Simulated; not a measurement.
# Li on Al(110): change of the work function

Wanted: Δφ(θ) for Li/Al(110), starting from the top site.

Program: an electronic-structure code. Level of theory: plane-wave DFT, PBE, built-in PAW. Results are calculated unless marked as measured.

### Step 1. Starting point

The cell holds 5 atoms: 5 Al. Cell: a = 4.050 Å, b = 2.864 Å, c = 23.728 Å, α = 90.0°, β = 90.0°, γ = 90.0°. Vacuum lies along c.

### Step 2. The clean slab

The bare slab comes first, as the zero from which every change is counted. The two lowest layers are held at bulk places and the upper ones relax. The dipole correction removes the false field that a one-sided slab makes across the periodic vacuum, so each face gets a flat vacuum level of its own.

Contents of input.yaml:

```yaml
crystal:
  lattice:
    - [4.05, 0.0, 0.0]
    - [0.0, 2.8637824638, 0.0]
    - [0.0, 0.0, 23.7275649276]
  atoms:
    - { symbol: Al, position: [0.0, 0.0, 0.3793056737] }
    - { symbol: Al, position: [0.5, 0.5, 0.4396528368] }
    - { symbol: Al, position: [0.0, 0.0, 0.5] }
    - { symbol: Al, position: [0.5, 0.5, 0.5603471632] }
    - { symbol: Al, position: [0.0, 0.0, 0.6206943263] }
kpoints:
  mp_grid: { grid: [8, 10, 1] }
hamiltonian:
  xc: pbe
scf:
  occupations: { method: fermi_dirac, width: 0.1 }
  convergence: { dr2_threshold: 1.0e-08 }
efield:
  axis: 3
  dipole_correction: true
  ramp_position: 0.97
  ramp_width: 0.06
relax:
  f_tol: 0.02
  max_steps: 60
  constraints: [{ sites: [0, 1] }]
output:
  write_potential: true
  write_density: true
  volumetric_format: npy
```

Launch:

```sh
dft run input.yaml --threads 4 --pin off --max-ram 6144MiB --backend cpu --events-out ev --progress --plain --runs-dir out
```

Numbers of over 12 decimals in the logs are rounded to 6 here.

The log of the run:

```text
Engine: dft, x86_64-unknown-linux-gnu
Pseudopotentials: kind: paw
Pseudopotential: Al, paw, valence charge 3, recommended cutoff 420 eV (normal), Al.paw
Functional definition: PBE
  parameter kappa = 0.804
  parameter beta = 0.066725
  exchange = pbe_x(kappa = kappa, mu = beta*pi^2/3)
  correlation = pbe_c(beta = beta)
Crystal: 5 atoms, lattice volume = 275.200 Å³
Basis set: ecut = 420 eV, 5383 PW (Γ), exchange–correlation on 60×40×320 points (8 copies of the dense FFT grid, shifted against one another)
Bands: 13, of which v1, the nominal top of the filled ones, is band 8 counted from 1 (7 counted from 0)
Symmetry: 4 space group operations
k-points: 30 of 80
Non-local potential: Al, projectors of the file, l = 0: 2, l = 1: 2, l = 2: 1
PAW form: soft (Blöchl's): semilocal exchange-correlation on the pseudo side does not see the compensation charge
PAW one-centre angular grid: Al, 110 points (default); XC on 64 Gauss nodes
Initial density: superposition of atomic densities (neutral atoms: chi_scale 0, normalization atom), corrected by the library's trained network
Initial wavefunctions: pseudopotential atomic-orbital guess
Functional: x = pbe(κ = 0.804, μ = 0.219515), c = pbe(β = 0.066725)
SCF iter   1: F=—  HF=-2686.120360 eV  |F-HF|=—  |Δ(HF+E_count)|=         —  Δρ=1.03e-3  dr2=5.06e-3  ethr=1.77e-3  p=0.000 e·Å  D=2.69e-14 V/Å  ΔV_dip=-0.00 eV  dr2_dipole=8.82e-11  V_vac-E_F(+/−)=3.92/3.92 eV  ⟨swp⟩=8.9  Hψ=3210  notcnv=0
efield: sawtooth ramp at fractional position 0.9700 (set: `efield.ramp_position`, or a place that a band, a saddle search or an elastic batch's reference lends), width 0.0600; the density the first Hamiltonian is built on has a dipole p = 0.000 e·Å; the dipole correction subtracts the counter field D = 2.69e-14 V/Å, which shifts the + side's vacuum level by -0.00 eV against the − side's; the planar-averaged density in the ramp window peaks in size at 5.3e-6 e/Å³
preconditioner: auto → LDOS  [metal: Δε(μ)=0.036 eV  Ē_g=6.210 eV  σ=0.100 eV  W_gap=0.09  n_scr=22 (ndim 8)  ℏωp=8.7 eV  f_vac=0.557  D(μ)=2.53/eV (n_scr^D=8)  β→1.0]
SCF iter   2: F=—  HF=-2686.120757 eV  |F-HF|=—  |Δ(HF+E_count)|=   3.97e-4  Δρ=2.65e-4  dr2=3.50e-4  ethr=3.37e-5  p=0.000 e·Å  D=1.17e-5 V/Å  ΔV_dip=-0.00 eV  dr2_dipole=5.43e-12  V_vac-E_F(+/−)=3.98/3.98 eV  ⟨swp⟩=2.4  Hψ=909  notcnv=0
SCF iter   3: F=—  HF=-2686.120884 eV  |F-HF|=—  |Δ(HF+E_count)|=   1.27e-4  Δρ=7.90e-5  dr2=3.11e-5  ethr=2.34e-6  p=0.000 e·Å  D=4.49e-6 V/Å  ΔV_dip=-0.00 eV  dr2_dipole=2.92e-11  V_vac-E_F(+/−)=3.99/3.99 eV  ⟨swp⟩=2.5  Hψ=681  notcnv=0
SCF iter   4: F=—  HF=-2686.120981 eV  |F-HF|=—  |Δ(HF+E_count)|=   9.70e-5  Δρ=2.01e-5  dr2=1.89e-6  ethr=2.07e-7  p=0.000 e·Å  D=7.18e-7 V/Å  ΔV_dip=-0.00 eV  dr2_dipole=1.00e-11  V_vac-E_F(+/−)=3.98/3.98 eV  ⟨swp⟩=2.6  Hψ=662  notcnv=0
SCF iter   5: F=—  HF=-2686.120991 eV  |F-HF|=—  |Δ(HF+E_count)|=   1.02e-5  Δρ=5.24e-6  dr2=1.43e-7  ethr=1.26e-8  p=0.000 e·Å  D=1.86e-7 V/Å  ΔV_dip=-0.00 eV  dr2_dipole=4.82e-13  V_vac-E_F(+/−)=3.99/3.99 eV  ⟨swp⟩=2.6  Hψ=642  notcnv=0
SCF iter   6: F=-2686.120991 eV  HF=-2686.120991 eV  |F-HF|=1.02e-8  |Δ(HF+E_count)|=   2.37e-7  Δρ=9.00e-7  dr2=5.63e-9  ethr=6.67e-11  p=-0.000 e·Å  D=-3.48e-8 V/Å  ΔV_dip=0.00 eV  dr2_dipole=1.25e-13  V_vac-E_F(+/−)=3.99/3.99 eV  ⟨swp⟩=7.9  Hψ=2834  notcnv=0
SCF 1 converged in 6 iterations: F = -2686.120991 eV  dr2 = 5.63e-9
  greatest PAW one-centre occupation: 0.484 electrons in one spin orbital (limit 2), on the Al atom at site 0 (counted from 0), in its partial waves of l = 0
relax step   1: F+E_penalty+E_count = -2686.12099146 eV  Δ(F+E_penalty+E_count) = +0.000e0 eV  max|allowed force component| = 2.224e-1 eV/Å  Δτ_max = 0.0000 Å  (6 SCF iters, accepted)
Initial density: handed on by an earlier stage of this run
Initial wavefunctions: those handed on with the density
iter 1 solved again at ethr=5.03e-5 eV; its pass at ethr=3.10e-3 eV (dr2=7.55e-3 eV) is discarded
SCF iter   1: F=—  HF=-2686.134088 eV  |F-HF|=—  |Δ(HF+E_count)|=         —  Δρ=1.00e-3  dr2=9.92e-3  ethr=5.03e-5  p=-0.000 e·Å  D=-3.73e-8 V/Å  ΔV_dip=0.00 eV  dr2_dipole=5.54e-5  V_vac-E_F(+/−)=4.01/4.01 eV  ⟨swp⟩=2.4  Hψ=2332  notcnv=0
efield: sawtooth ramp at fractional position 0.9700 (set: `efield.ramp_position`, or a place that a band, a saddle search or an elastic batch's reference lends), width 0.0600; the density the first Hamiltonian is built on has a dipole p = -0.000 e·Å; the dipole correction subtracts the counter field D = -3.73e-8 V/Å, which shifts the + side's vacuum level by +0.00 eV against the − side's; the planar-averaged density in the ramp window peaks in size at 6.0e-8 e/Å³
eigensolver tolerance schedule calibrated: the retry pair's looser diagonalisation under-reported the residual by θ = 0.24 (0.13/decade); ethr = c·dr2/N_el runs at the constant in force after the calibration composes with the one it found (an armed cap, an earlier calibration), c = 5.6e-2
preconditioner: auto → LDOS  [metal: Δε(μ)=0.046 eV  Ē_g=6.256 eV  σ=0.100 eV  W_gap=0.11  n_scr=22 (ndim 8)  ℏωp=8.7 eV  f_vac=0.561  D(μ)=2.44/eV (n_scr^D=8)  β→1.0]
SCF iter   2: F=—  HF=-2686.132290 eV  |F-HF|=—  |Δ(HF+E_count)|=   1.80e-3  Δρ=4.77e-4  dr2=1.52e-3  ethr=3.70e-5  p=0.001 e·Å  D=8.03e-4 V/Å  ΔV_dip=-0.02 eV  dr2_dipole=6.26e-6  V_vac-E_F(+/−)=3.97/3.99 eV  ⟨swp⟩=2.3  Hψ=659  notcnv=0
SCF iter   3: F=—  HF=-2686.132244 eV  |F-HF|=—  |Δ(HF+E_count)|=   4.57e-5  Δρ=9.00e-5  dr2=6.88e-5  ethr=5.68e-6  p=-0.000 e·Å  D=-2.07e-4 V/Å  ΔV_dip=0.00 eV  dr2_dipole=1.23e-6  V_vac-E_F(+/−)=4.00/3.99 eV  ⟨swp⟩=2.1  Hψ=647  notcnv=0
SCF iter   4: F=—  HF=-2686.132350 eV  |F-HF|=—  |Δ(HF+E_count)|=   1.06e-4  Δρ=1.97e-5  dr2=2.41e-6  ethr=2.57e-7  p=-0.000 e·Å  D=-1.62e-4 V/Å  ΔV_dip=0.00 eV  dr2_dipole=2.43e-7  V_vac-E_F(+/−)=4.00/3.99 eV  ⟨swp⟩=2.3  Hψ=665  notcnv=0
SCF iter   5: F=—  HF=-2686.132359 eV  |F-HF|=—  |Δ(HF+E_count)|=   8.92e-6  Δρ=4.74e-6  dr2=1.37e-7  ethr=8.97e-9  p=-0.000 e·Å  D=-2.08e-4 V/Å  ΔV_dip=0.00 eV  dr2_dipole=7.17e-9  V_vac-E_F(+/−)=4.00/3.99 eV  ⟨swp⟩=2.7  Hψ=690  notcnv=0
SCF iter   6: F=—  HF=-2686.132359 eV  |F-HF|=—  |Δ(HF+E_count)|=   8.37e-8  Δρ=1.46e-6  dr2=1.42e-8  ethr=3.73e-11  p=-0.000 e·Å  D=-2.13e-4 V/Å  ΔV_dip=0.01 eV  dr2_dipole=2.68e-10  V_vac-E_F(+/−)=4.00/3.99 eV  ⟨swp⟩=10.1  Hψ=2720  notcnv=0
SCF iter   7: F=-2686.132359 eV  HF=-2686.132359 eV  |F-HF|=2.96e-9  |Δ(HF+E_count)|=   3.92e-8  Δρ=2.75e-7  dr2=2.84e-10  ethr=3.73e-11  p=-0.000 e·Å  D=-2.15e-4 V/Å  ΔV_dip=0.01 eV  dr2_dipole=1.18e-11  V_vac-E_F(+/−)=4.00/3.99 eV  ⟨swp⟩=9.1  Hψ=2400  notcnv=0
SCF 2 converged in 7 iterations: F = -2686.132359 eV  dr2 = 2.84e-10
relax step   2: F+E_penalty+E_count = -2686.13235942 eV  Δ(F+E_penalty+E_count) = -1.137e-2 eV  max|allowed force component| = 5.198e-2 eV/Å  Δτ_max = 0.0966 Å  (7 SCF iters, accepted)
SCF iter   1: F=—  HF=-2686.132749 eV  |F-HF|=—  |Δ(HF+E_count)|=         —  Δρ=2.18e-4  dr2=6.63e-4  ethr=1.63e-5  p=-0.000 e·Å  D=-2.15e-4 V/Å  ΔV_dip=0.01 eV  dr2_dipole=6.07e-6  V_vac-E_F(+/−)=4.00/3.99 eV  ⟨swp⟩=2.0  Hψ=1260  notcnv=0
efield: sawtooth ramp at fractional position 0.9700 (set: `efield.ramp_position`, or a place that a band, a saddle search or an elastic batch's reference lends), width 0.0600; the density the first Hamiltonian is built on has a dipole p = -0.000 e·Å; the dipole correction subtracts the counter field D = -2.15e-4 V/Å, which shifts the + side's vacuum level by +0.01 eV against the − side's; the planar-averaged density in the ramp window peaks in size at 4.4e-8 e/Å³
preconditioner: auto → LDOS  [metal: Δε(μ)=0.042 eV  Ē_g=6.244 eV  σ=0.100 eV  W_gap=0.11  n_scr=22 (ndim 8)  ℏωp=8.7 eV  f_vac=0.559  D(μ)=2.43/eV (n_scr^D=8)  β→1.0]
SCF iter   2: F=—  HF=-2686.132604 eV  |F-HF|=—  |Δ(HF+E_count)|=   1.45e-4  Δρ=1.00e-4  dr2=6.41e-5  ethr=4.42e-6  p=-0.000 e·Å  D=-2.57e-4 V/Å  ΔV_dip=0.01 eV  dr2_dipole=5.03e-7  V_vac-E_F(+/−)=4.00/3.99 eV  ⟨swp⟩=2.6  Hψ=824  notcnv=0
SCF iter   3: F=—  HF=-2686.132730 eV  |F-HF|=—  |Δ(HF+E_count)|=   1.26e-4  Δρ=2.11e-5  dr2=5.35e-6  ethr=4.27e-7  p=-0.000 e·Å  D=-1.19e-4 V/Å  ΔV_dip=0.00 eV  dr2_dipole=4.51e-7  V_vac-E_F(+/−)=4.00/3.99 eV  ⟨swp⟩=2.4  Hψ=618  notcnv=0
SCF iter   4: F=—  HF=-2686.132737 eV  |F-HF|=—  |Δ(HF+E_count)|=   7.71e-6  Δρ=4.92e-6  dr2=2.79e-7  ethr=3.57e-8  p=-0.000 e·Å  D=-1.40e-4 V/Å  ΔV_dip=0.00 eV  dr2_dipole=3.34e-9  V_vac-E_F(+/−)=4.00/3.99 eV  ⟨swp⟩=2.3  Hψ=637  notcnv=0
SCF iter   5: F=-2686.132738 eV  HF=-2686.132738 eV  |F-HF|=1.76e-8  |Δ(HF+E_count)|=   7.77e-8  Δρ=1.23e-6  dr2=6.59e-9  ethr=6.67e-11  p=-0.000 e·Å  D=-1.19e-4 V/Å  ΔV_dip=0.00 eV  dr2_dipole=7.54e-12  V_vac-E_F(+/−)=3.99/3.99 eV  ⟨swp⟩=8.2  Hψ=2887  notcnv=0
SCF 3 converged in 5 iterations: F = -2686.132738 eV  dr2 = 6.59e-9
relax step   3: F+E_penalty+E_count = -2686.13273755 eV  Δ(F+E_penalty+E_count) = -3.781e-4 eV  max|allowed force component| = 1.131e-2 eV/Å  Δτ_max = 0.0135 Å  (5 SCF iters, accepted)
NSCF: frozen V_eff on 30 k-points
the band table was solved once a step of the walk had ended and its energy, with any forces and stress, was formed, with the checks that follow a solve (3651 applications of the Hamiltonian). They found nothing against the state; the energy, forces and stress were not computed again (output.eigenvalues in the input reference)
WARN: The output density's exchange-correlation potential varies sharply where the density is thin. Do not read a vacuum level from v_tot or v_xc, or from such a field of the output density. On a cell that repeats whose density bears no net charge and no dipole along the vacuum's axis use v_es (v_loc + v_h of the components); under efield.dipole_correction with no amplitude use v_es + v_field, which holds any externa [...]
SCF converged after 5 iterations
Free energy (F): -2686.132738 eV
Harris-Foulkes:  -2686.132738 eV  (|F-HF|=1.76e-8)
Internal energy: -2686.055265 eV  (E = F + TS)
E sigma→0 (E₀):  -2686.094001 eV
Entropy (-TS):   -0.077473 eV (-15.495 meV/atom)
Fermi energy:    -0.324241 eV
Dipole field:    D = -0.000116 V/Å  (p = -0.000176 e·Å, saw-weighted, corrected)
Work function:   Φ+ = 3.9949 eV   Φ− = 3.9922 eV
Levels:          The Fermi level and band energies are counted from a zero that moves with the ramp; work functions are not
--- Per-component energies (eV) ---
  E_band       = -67.037371
  E_kinetic    = 106.992727
  E_local      = -3316.049876  (includes V_loc(G=0)·N_el)
  E_nonlocal   = 52.541009
  E_hartree    = 1623.450361
  E_xc         = -194.584552
  E_vxc        = -139.262450  (∫ρ·V_xc dr)
  E_paw        = -2336.476095  (= ΣΔE_a)
  E_vpaw       = -18.159634  (= ΣTr[D̂ρ^β])
  E_aug_tail   = -0.000011  (compensation charges beyond the density's cutoff)
  E_efield     = 0.000000  (sawtooth field / dipole correction)
  E_vefield    = -0.000037  (∫n·V_field dr)
  E_ewald      = 1378.071171
  E_smearing   = -0.077473  (= −TS)
  E_closure    = 0.000000  (closes the sum)
  Σ components = -2686.132738   (vs F -2686.132738, Δ=0.00e0)
--- Forces (eV/Å), atoms counted from 1 ---
  atom   1  Al     0.00000000     0.00000000     0.17191760
  atom   2  Al     0.00000000     0.00000000    -0.17258222
  atom   3  Al     0.00000000     0.00000000     0.01131099
  atom   4  Al     0.00000000     0.00000000    -0.00776657
  atom   5  Al     0.00000000     0.00000000    -0.00286359
  max |Σ_I F_I| component: 1.62e-5 eV/Å
--- Band table (eV; the first three rows and the last of 30) ---
  k-point 0: bands = [... 4 lower, -2.8147, -1.4319, -1.2153, -1.0817, 0.3482, 1.3723, 1.7080, 3.0230, ... 1 higher]
  k-point 1: bands = [... 4 lower, -2.6498, -1.2646, -1.0505, -0.9199, 0.5134, 1.5375, 1.8516, 2.8769, ... 1 higher]
  k-point 2: bands = [... 4 lower, -2.1548, -0.8722, -0.5560, -0.4821, 0.4493, 0.9403, 1.7353, 2.0325, ... 1 higher]
  k-point 29: bands = [... 4 lower, -3.0322, -3.0114, -2.8411, -1.7330, -1.0960, -0.0187, 0.3412, 0.5050, ... 1 higher]
--- Relaxed structure (3 steps of the walk, 3 accepted, 0 SCFs on fresh bases) ---
  F+E_penalty+E_count = -2686.13273755 eV   max|allowed force component| = 1.131e-2 eV/Å
  atoms:
    - { symbol: Al, position: [0.0, 0.0, 0.3793056737] }
    - { symbol: Al, position: [0.5, 0.5, 0.4396528368] }
    - { symbol: Al, position: [0.0, 0.0, 0.498766] }
    - { symbol: Al, position: [0.5, 0.5, 0.560974] }
    - { symbol: Al, position: [0.0, 0.0, 0.616776] }
```

Elapsed: 8.8 s, on 4 threads of Intel Xeon 6975P-C (Granite Rapids), shared host; peak memory 0.59 GiB.

Step by step:

```
step  energy less that of the first step (eV)  largest force component (eV/Å)
   1                                   0.0000                          0.2224
   2                                  -0.0114                          0.0520
   3                                  -0.0117                          0.0113
```

The run keeps the 4 symmetry operations that it works with, so distortions that break them were not tested.

The atoms that moved most (Å):

```
atom     dx     dy      dz  length
 Al5  0.000  0.000  -0.093   0.093
 Al3  0.000  0.000  -0.029   0.029
 Al4  0.000  0.000   0.015   0.015
```

This step gave:

| Property | Result |
| --- | --- |
| energy at zero smearing | -2686.0940 eV |
| work function, upper face | 3.995 eV |
| dipole along the normal | -1.76e-4 e·Å |

Running mean over 1.432 Å of the planar mean; the ramp of the sawtooth is left out. Electron's electrostatic potential energy less the Fermi level against z:

```
z (Å)  electron's electrostatic potential energy less the Fermi level (eV)
    3                                                                 3.99
    4                                                                 3.99
    5                                                                 3.99
    6                                                                 3.95
    7                                                                 3.59
    8                                                                0.664
    9                                                                -3.65
   10                                                                -4.67
   11                                                                -4.82
   12                                                                -4.64
   13                                                                -4.67
   14                                                                -4.99
   15                                                                -2.40
   16                                                                 2.24
   17                                                                 3.82
   18                                                                 3.98
   19                                                                 3.99
   20                                                                 3.99
```

The relaxation took 3 steps and lowered the energy by 0.012 eV; the largest force on the free atoms ends at 0.011 eV/Å.

The work function of the upper face is 3.99 eV.

(Part 1 of 5 ends here.)

[Logs are printed without paths, hosts, clocks, repeated set-up lines and the standing remarks that a program may print on its own settings, such as how far it seeks lower states.]

[Hosts, paths, dates, database ids (printed as entryN), source tags and the programs' standing remarks are cut or masked in the printed files.]

[Maps of the electrostatic potential energy from the program leave out the sawtooth potential of an applied field or a dipole correction, so their vacuum need not be flat; planar profiles and work functions include it.]
